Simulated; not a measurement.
An input for the program (NiS2 (pentagonal sheet)):

```yaml
crystal:
  lattice:
    - [5.2194619928, 0.0, 0.0]
    - [0.0, 5.3295523512, 0.0]
    - [0.0, 0.0, 25.5]
  atoms:
    - { symbol: Ni, position: [0.0, 0.0, 0.5] }
    - { symbol: Ni, position: [0.5, 0.5, 0.5] }
    - { symbol: S, position: [0.1173714194, 0.3756028485, 0.4774467022] }
    - { symbol: S, position: [0.8826285806, 0.6243971515, 0.5225532978] }
    - { symbol: S, position: [0.3826285806, 0.8756028485, 0.4774467022] }
    - { symbol: S, position: [0.6173714194, 0.1243971515, 0.5225532978] }
  periodic: [true, true, false]
kpoints:
  mp_grid: { grid: [2, 2, 1] }
  band_path:
    path:
      - [0.0, 0.0, 0.0]
      - [0.5, 0.0, 0.0]
      - [0.5, 0.5, 0.0]
      - [0.0, 0.5, 0.0]
      - [0.3, 0.0, 0.0]
    npoints: 1
hamiltonian:
  xc: hse06
scf:
  occupations: { method: fixed }
  n_extra_bands: 6
  convergence: { dr2_threshold: 1.0e-10 }
output:
  eigenvalues: true
  write_density: true
  write_potential: true
  elf: true
  volumetric_format: npy
```

```sh
dft run input.yaml --threads 8 --pin off --max-ram 17510MiB --backend cpu --events-out ev --progress --plain --runs-dir out
```

Estimate wall time and host memory on 8 threads of Intel Xeon 6975P-C (Granite Rapids), shared host.

It took 39 s; on shared hardware allow 20 s to 78 s. Peak host memory was 1.7 GiB. The sizes that set the cost: 13853 plane waves a state, 4 irreducible k points and 22 SCF cycles.

Exact exchange couples every pair of k points and filled bands, so it costs far more than a semilocal run.

[Paths, hosts, dates, memory and timing lines, banners, echoed tables and standing remarks are left out of the program output.]

[Logs are printed without paths, hosts, clocks, repeated set-up lines and the standing remarks that a program may print on its own settings, such as how far it seeks lower states.]

[Runs of the session that timed out or met a known fault of the program may be left out.]

[Cells called generated may have been cut or substituted from an entry of the Crystallography Open Database or the Materials Project.]

[Hosts, paths, dates, database ids (printed as entryN), source tags and the programs' standing remarks are cut or masked in the printed files.]
